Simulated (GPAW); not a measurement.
## HgBr2 (2H monolayer): G0W0 on several meshes in GPAW

Wanted: mesh dependence and cost of G0W0 for HgBr2 (2H monolayer).

Main program and level: GPAW 26.7.0; PBE and many-body steps on it, plane waves.

## (1) Starting point

The cell holds 3 atoms: 1 Hg and 2 Br. Its edges and angles: a = 3.979 Å, b = 3.979 Å, c = 14.200 Å, α = 90.0°, β = 90.0°, γ = 120.0°. Vacuum lies along c.

Coordinates:

```xyz
3
Lattice="3.9786 0.0000 0.0000 -1.9893 3.4455 0.0000 0.0000 0.0000 14.2000" Properties=species:S:1:pos:R:3
Hg    0.0000    2.2970    7.1000
Br    1.9893    1.1485    8.8689
Br    1.9893    1.1485    5.3311
```

The structure was relaxed with PBE. The runs that relaxed it are not among those shown. Spin-orbit coupling is left out unless a step names it.

## (2) Empty states on the mesh, 6×6×1 mesh, 326 bands

This step: GPAW 26.7.0; DFT, PBE, plane waves, PAW.

The sums over transitions need many empty states on a uniform mesh; this step solves for them.

File run.py:

```python
import json
import numpy as np
from gpaw.mpi import world
from gpaw import GPAW

calc = GPAW('gs.gpw').fixed_density(kpts={'size': (6, 6, 1), 'gamma': True},
    parallel={'domain': 1, 'band': 1},
    txt='nscf.txt')
calc.diagonalize_full_hamiltonian(nbands=326)
calc.write('full.gpw', mode='all')
res = {}
kpts = calc.get_ibz_k_points()
res['kpts'] = kpts
res['eigenvalues'] = [calc.get_eigenvalues(kpt=k) for k in range(len(kpts))]
res['n_electrons'] = calc.get_number_of_electrons()

if world.rank == 0:
    with open('result.json', 'w') as f:
        json.dump(res, f, default=lambda x: x.tolist())
```

The run is started by

```bash
$ mpirun -n 4 gpaw python run.py
```

Numbers of over 12 decimals in the logs are rounded to 6 here.

The program printed:

```text
Diagonalizing LCAO Hamiltonian
Converting LCAO to pw mode
convergence criteria:
- Maximum integral of absolute [eigenst]ate change: 4e-08 eV^2 / valence electron
maximum number of iterations: 100

SCF iterations
|iter     |     time |      energy | eigst |  dens |
|iter:   1|  |             | +0.42 |       |
|iter:   2|  |             | -0.34 |       |
|iter:   3|  |             | -0.83 |       |
[...]
|iter:  12|  |             | -6.98 |       |
|iter:  13|  |             | -7.23 |       |
|iter:  14|  |             | -7.42c|       |
SCF steps: 14
  __  _  _
 | _ |_)|_||  |
 |__||  | ||/\| - 26.7.0

Input parameters:
  mode=PW(ecut=450.000000),
  convergence={'density': 1e-06, 'bands': -3},
  gpts=array([20, 20, 70]),
  kpts=MonkhorstPack(size=(6, 6, 1), gamma=True),
  maxiter=100,
  nbands=23,
  occupations=Occupations(name='fermi-dirac', width=0.001, fixmagmom=False),
  parallel={'domain': 1, 'band': 1},
  xc=XC(name='PBE')
Matrix size: 4189x4189
# Writing to full.gpw (mode='all')
  [... matrices ...]

timing:  # [seconds]
  Total: 135.588  # ━━━━━━━━━━━━━━━━━━━━━━━━━━━━━━━━━━━━━━━━━━━━━━━━━━━━━━━━━
```

Elapsed: 2.4 min, on 4 MPI ranks of Arm Neoverse V1, shared host; peak memory 5.8 GiB.

Numbers from this step:

```
gap                                                           : 1.781 eV
k of the valence top                                          : 0, 0, 0
k of the conduction bottom                                    : 0, 0, 0
least direct gap                                              : 1.781 eV
k points computed                                             : 7
lowest point of the top converged band, above the valence top : 79.7397 eV
```

On this mesh the gap is 1.781 eV.

## (3) 6×6×1

G0W0 replaces the xc potential by the self-energy, built once from these orbitals. Only a window of levels is corrected, while the sums run over the empty bands that the input names.

This step: G0W0 on PBE, plane waves, PAW.

File run.py:

```python
import json
import numpy as np
from gpaw.mpi import world
from gpaw.response.g0w0 import G0W0

gw = G0W0('full.gpw',
    filename='gw',
    kpts=[0],
    bands=(14, 18),
    ecut=24,
    nbands=51,
    truncation='2D',
    integrate_gamma='sphere',
    q0_correction=True,
    frequencies={'type': 'nonlinear', 'domega0': 0.15, 'omega2': 15.0},
    eta=0.1,
    nblocksmax=True)
gw.calculate()
res = {mode: {k: v for k, v in r.items() if k != 'sigma_eskwn'}
       for mode, r in gw.all_results.items()}

if world.rank == 0:
    with open('result.json', 'w') as f:
        json.dump(res, f, default=lambda x: x.tolist())
```

The run is started by

```bash
$ mpirun -n 4 gpaw python run.py
```

The program printed:

```text
Using integrator: PointIntegrator
NonLinearFrequencyDescriptor(from 0.000 to 84.506 eV, 170 points)
Nonperiodic BCs:  [False False  True]
Using integrator: PointIntegrator
NonLinearFrequencyDescriptor(from 0.000 to 84.506 eV, 170 points)
Nonperiodic BCs:  [False False  True]
Applying analytical 2D correction to W:
    Evaluating Gamma point contribution to W on a 23x23x1 grid
  ___  _ _ _
 |   || | | |
 | | || | | |
 |__ ||_____|
 |___|

BZ k-points: Symmetries present (total): 12

  [... matrices ...]
36 k-points: 6 x 6 x 1 Monkhorst-Pack grid + [1/12,1/12,0.000000]
7 k-points in the irreducible part of the Brillouin zone
       k-points in crystal coordinates                weights
   0:     0.00000000    0.00000000    0.00000000          1/36
   1:     0.16666667    0.00000000    0.00000000          6/36
   2:     0.33333333   -0.16666667    0.00000000          6/36
   3:     0.33333333    0.00000000    0.00000000          6/36
   4:     0.33333333    0.33333333    0.00000000          2/36
   5:     0.50000000    0.33333333    0.00000000         12/36
   6:     0.50000000    0.50000000    0.00000000          3/36

Distributing spins, k-points and bands (1 x 1 x 4) over 1 process
Number of blocks: 4

Quasi particle states:
k-points (IBZ indices): [0]
Band range: (14, 18)
  [... matrices ...]
Computational parameters:
Plane wave cut-off: 24 eV
Number of bands: 51
Coulomb cutoff: 2D
Broadening: 0.1 eV

fxc modes: GW
Kernel: RPA
Using full-frequency real axis integration
Summing all q:

Calculating screened Coulomb potential
2D Coulomb truncation
NonLinearFrequencyDescriptor(from 0.000 to 84.506 eV, 170 points)
Removing empty qpoint cache files...

Calculating chi0 body with:
    Ground state adapter containing:
    Number of spins: 1
    Number of kpoints: 36
    Number of irreducible kpoints: 7
    Number of completely occupied states: 16
    Number of partially occupied states: 16
    Occupied states memory: 6.8359375 M / cpu

    Linear response parametrization:
    q_c: [1.3877787807814457e-17, 1.3877787807814457e-17, 0.0]
    Number of frequency points: 170
    Planewave cutoff: 24.0
    Number of bands: 51
    Number of planewaves: 53
    Broadening (eta): 0.1
    comm.size: 4
    kncomm.size: 1
    blockcomm.size: 4

    Memory estimate of potentially large arrays:
        chi0_wGG: 1.821632 M / cpu
Integrating chi0 body.

Symmetries of q_c:
    Direct symmetries (Uq -> q): 12
    Indirect symmetries (TUq -> q): 12
In total 24 allowed symmetries.

  [... matrices ...]
7 groups of equivalent kpoints. 80.555556% reduction.

Integral kind: spectral function
Integrating chi0 head and wings.

Symmetries of q_c:
    Direct symmetries (Uq -> q): 12
    Indirect symmetries (TUq -> q): 12
In total 24 allowed symmetries.

  [... matrices ...]
7 groups of equivalent kpoints. 80.555556% reduction.

Integral kind: spectral function wings

Calculating chi0 body with:
    Ground state adapter containing:
    Number of spins: 1
    Number of kpoints: 36
    Number of irreducible kpoints: 7
    Number of completely occupied states: 16
    Number of partially occupied states: 16
[... the further q-points ...]

Results:
f:      Occupation numbers
eps:     KS-eigenvalues [eV]
vxc:     KS vxc [eV]
exx:     Exact exchange [eV]
sigma:   Self-energies [eV]
dsigma:  Self-energy derivatives
Z:       Renormalization factors
qp:      QP-energies [eV]

k-point 0 (0): (0.000, 0.000, 0.000)                GW
band       f     eps     vxc     exx   sigma  dsigma       Z      qp
                                                                   GW
  14   1.000  -3.107 -17.088 -20.398   2.729  -0.350   0.741  -3.538
  15   1.000  -3.107 -17.088 -20.398   2.729  -0.350   0.741  -3.538
  16   0.000  -1.326 -14.339 -11.238  -1.323  -0.276   0.784   0.068
  17   0.000   2.496  -9.191  -5.447  -2.345  -0.211   0.826   3.650
```

Wall time 20 s (4 MPI ranks); peak memory 1.7 GiB.

This step gave:

- G0W0 gap on the points computed: 3.606 eV
- least direct G0W0 gap on the computed points: 3.606 eV
- Z at the valence top: 0.7406
- Z at the conduction bottom: 0.7840
- starting gap on the mesh: 1.781 eV
- k of the valence top: 0, 0, 0
- k of the conduction bottom: 0, 0, 0

The gap on the mesh goes from 1.78 eV to 3.61 eV, a correction of +1.82 eV.

## (4) Empty states on the mesh, 9×9×1 mesh, 61 bands

This step: DFT, PBE, plane waves, PAW.

File run.py:

```python
import json
import numpy as np
from gpaw.mpi import world
from gpaw import GPAW

calc = GPAW('gs.gpw').fixed_density(kpts={'size': (9, 9, 1), 'gamma': True},
    nbands=71,
    convergence={'bands': 61},
    txt='nscf.txt')
calc.write('full.gpw', mode='all')
res = {}
kpts = calc.get_ibz_k_points()
res['kpts'] = kpts
res['eigenvalues'] = [calc.get_eigenvalues(kpt=k) for k in range(len(kpts))]
res['n_electrons'] = calc.get_number_of_electrons()

if world.rank == 0:
    with open('result.json', 'w') as f:
        json.dump(res, f, default=lambda x: x.tolist())
```

The run is started by

```bash
$ mpirun -n 4 gpaw python run.py
```

The program printed:

```text
Diagonalizing LCAO Hamiltonian
Converting LCAO to pw mode
convergence criteria:
- Maximum integral of absolute [eigenst]ate change: 4e-08 eV^2 / valence electron
maximum number of iterations: 100

SCF iterations
|iter     |     time |      energy | eigst |  dens |
|iter:   1|  |             | +3.51 |       |
|iter:   2|  |             | +2.13 |       |
|iter:   3|  |             | +0.98 |       |
[...]
|iter:  10|  |             | -5.94 |       |
|iter:  11|  |             | -6.87 |       |
|iter:  12|  |             | -7.43c|       |
SCF steps: 12
  __  _  _
 | _ |_)|_||  |
 |__||  | ||/\| - 26.7.0

Input parameters:
  mode=PW(ecut=450.000000),
  convergence={'bands': 61},
  gpts=array([20, 20, 70]),
  kpts=MonkhorstPack(size=(9, 9, 1), gamma=True),
  maxiter=100,
  nbands=71,
  occupations=Occupations(name='fermi-dirac', width=0.001, fixmagmom=False),
  parallel={},
  xc=XC(name='PBE')
# Writing to full.gpw (mode='all')
  [... matrices ...]

timing:  # [seconds]
  Total: 0.045  # ━━━━━━━━━━━━━━━━━━━━━━━━━━━━━━━━━━━━━━━━━━━━━━━━━━━━━━━━━━━
```

Elapsed: 18 s, on 4 MPI ranks; peak memory 0.89 GiB.

This step gave:

```yaml
gap: 1.781 eV
k_of_the_valence_top: 0, 0, 0
k_of_the_conduction_bottom: 0, 0, 0
least_direct_gap: 1.781 eV
k_points_computed: 12
lowest_point_of_the_top_converged_band_above_the_valence_top: 23.25 eV
```

On this mesh the gap is 1.781 eV.

## (5) 9×9×1

This step: G0W0 on PBE, plane waves, PAW.

File run.py:

```python
import json
import numpy as np
from gpaw.mpi import world
from gpaw.response.g0w0 import G0W0

gw = G0W0('full.gpw',
    filename='gw',
    kpts=[0],
    bands=(14, 18),
    ecut=24,
    nbands=51,
    truncation='2D',
    integrate_gamma='sphere',
    q0_correction=True,
    frequencies={'type': 'nonlinear', 'domega0': 0.15, 'omega2': 15.0},
    eta=0.1,
    nblocksmax=True)
gw.calculate()
res = {mode: {k: v for k, v in r.items() if k != 'sigma_eskwn'}
       for mode, r in gw.all_results.items()}

if world.rank == 0:
    with open('result.json', 'w') as f:
        json.dump(res, f, default=lambda x: x.tolist())
```

The run is started by

```bash
$ mpirun -n 4 gpaw python run.py
```

The program printed:

```text
Using integrator: PointIntegrator
NonLinearFrequencyDescriptor(from 0.000 to 84.506 eV, 170 points)
Nonperiodic BCs:  [False False  True]
Using integrator: PointIntegrator
NonLinearFrequencyDescriptor(from 0.000 to 84.506 eV, 170 points)
Nonperiodic BCs:  [False False  True]
Applying analytical 2D correction to W:
    Evaluating Gamma point contribution to W on a 15x15x1 grid
  ___  _ _ _
 |   || | | |
 | | || | | |
 |__ ||_____|
 |___|

BZ k-points: Symmetries present (total): 12

  [... matrices ...]
81 k-points: 9 x 9 x 1 Monkhorst-Pack grid
12 k-points in the irreducible part of the Brillouin zone
       k-points in crystal coordinates                weights
   0:     0.00000000    0.00000000    0.00000000          1/81
   1:     0.11111111    0.00000000    0.00000000          6/81
   2:     0.22222222   -0.11111111    0.00000000          6/81
[...]
9:     0.44444444    0.00000000    0.00000000          6/81
          ...
  11:     0.44444444    0.44444444    0.00000000          6/81

Distributing spins, k-points and bands (1 x 1 x 4) over 1 process
Number of blocks: 4

Quasi particle states:
k-points (IBZ indices): [0]
Band range: (14, 18)
  [... matrices ...]
Computational parameters:
Plane wave cut-off: 24 eV
Number of bands: 51
Coulomb cutoff: 2D
Broadening: 0.1 eV

fxc modes: GW
Kernel: RPA
Using full-frequency real axis integration
Summing all q:

Calculating screened Coulomb potential
2D Coulomb truncation
NonLinearFrequencyDescriptor(from 0.000 to 84.506 eV, 170 points)
Removing empty qpoint cache files...

Calculating chi0 body with:
    Ground state adapter containing:
    Number of spins: 1
    Number of kpoints: 81
    Number of irreducible kpoints: 12
    Number of completely occupied states: 16
    Number of partially occupied states: 16
    Occupied states memory: 6.8359375 M / cpu

    Linear response parametrization:
    q_c: [0.0, 0.0, 0.0]
    Number of frequency points: 170
    Planewave cutoff: 24.0
    Number of bands: 51
    Number of planewaves: 53
    Broadening (eta): 0.1
    comm.size: 4
    kncomm.size: 1
    blockcomm.size: 4

    Memory estimate of potentially large arrays:
        chi0_wGG: 1.821632 M / cpu
Integrating chi0 body.

Symmetries of q_c:
    Direct symmetries (Uq -> q): 12
    Indirect symmetries (TUq -> q): 12
In total 24 allowed symmetries.

  [... matrices ...]
12 groups of equivalent kpoints. 85.185185% reduction.

Integral kind: spectral function
Integrating chi0 head and wings.

Symmetries of q_c:
    Direct symmetries (Uq -> q): 12
    Indirect symmetries (TUq -> q): 12
In total 24 allowed symmetries.

  [... matrices ...]
12 groups of equivalent kpoints. 85.185185% reduction.

Integral kind: spectral function wings

Calculating chi0 body with:
    Ground state adapter containing:
    Number of spins: 1
    Number of kpoints: 81
    Number of irreducible kpoints: 12
    Number of completely occupied states: 16
    Number of partially occupied states: 16
    Occupied states memory: 6.8359375 M / cpu

[... the further q-points ...]

Results:
f:      Occupation numbers
eps:     KS-eigenvalues [eV]
vxc:     KS vxc [eV]
exx:     Exact exchange [eV]
sigma:   Self-energies [eV]
dsigma:  Self-energy derivatives
Z:       Renormalization factors
qp:      QP-energies [eV]

k-point 0 (0): (0.000, 0.000, 0.000)                GW
band       f     eps     vxc     exx   sigma  dsigma       Z      qp
                                                                   GW
  14   1.000  -3.107 -17.088 -20.393   2.730  -0.370   0.730  -3.527
  15   1.000  -3.107 -17.088 -20.393   2.730  -0.370   0.730  -3.527
  16   0.000  -1.326 -14.339 -11.265  -1.313  -0.279   0.782   0.051
  17   0.000   2.496  -9.191  -5.452  -2.335  -0.219   0.820   3.647
```

Wall time 54 s (4 MPI ranks); peak memory 1.6 GiB.

Numbers from this step:

* G0W0 gap on the points computed: 3.578 eV
* least direct G0W0 gap on the computed points: 3.578 eV
* Z at the valence top: 0.7299
* Z at the conduction bottom: 0.7820
* starting gap on the mesh: 1.781 eV
* k of the valence top: 0, 0, 0
* k of the conduction bottom: 0, 0, 0

Against G0W0 in GPAW (6×6×1 mesh, 51 bands, screening to 24 eV, full frequency, Hilbert transform), the gap moves by −0.028 eV.

## (6) The runs together

Times are wall times on 4 MPI ranks of Arm Neoverse V1, shared host, good to a factor of about two.

| run | mesh | bands | screening cutoff (eV) | DFT gap (eV) | gap on the mesh (eV) | direct (eV) | time |
| --- | --- | --- | --- | --- | --- | --- | --- |
| 6×6×1 | 6×6×1 | 51 | 24 | 1.781 | 3.606 | 3.606 | 20 s |
| 9×9×1 | 9×9×1 | 51 | 24 | 1.781 | 3.578 | 3.578 | 54 s |

## (7) Results

```json
{
 "6×6×1": "3.606 eV",
 "9×9×1": "3.578 eV",
 "known limits": "not at the basis limit; no spin-orbit coupling"
}
```

9×9×1: −0.028 eV against 6×6×1. Bands and cutoff are finite, so the gap is not at the basis limit. The miss can reach some tenths of an eV and take either sign; the mesh is an error of its own. These stock PAW sets were not made for GW; the filled d or f shell of Br lies in the frozen core, which bears on start and correction. In the G0W0 runs levels were corrected at 1 k point alone, so a gap called «on the mesh» is the least over those, and an edge elsewhere would be missed. Mesh or cutoff lie under what a gap needs, so these runs test behaviour and cost; their gaps are not to be quoted. The many-body steps are scalar-relativistic: spin-orbit coupling is not in them.

[Paths, hosts, dates, memory and timing lines, banners, echoed tables and standing remarks are left out of the program output.]

[Logs are printed without paths, hosts, clocks, repeated set-up lines and the standing remarks that a program may print on its own settings, such as how far it seeks lower states.]

[Runs of the session that timed out or met a known fault of the program may be left out.]

[Hosts, paths, dates, database ids (printed as entryN), source tags and the programs' standing remarks are cut or masked in the printed files.]
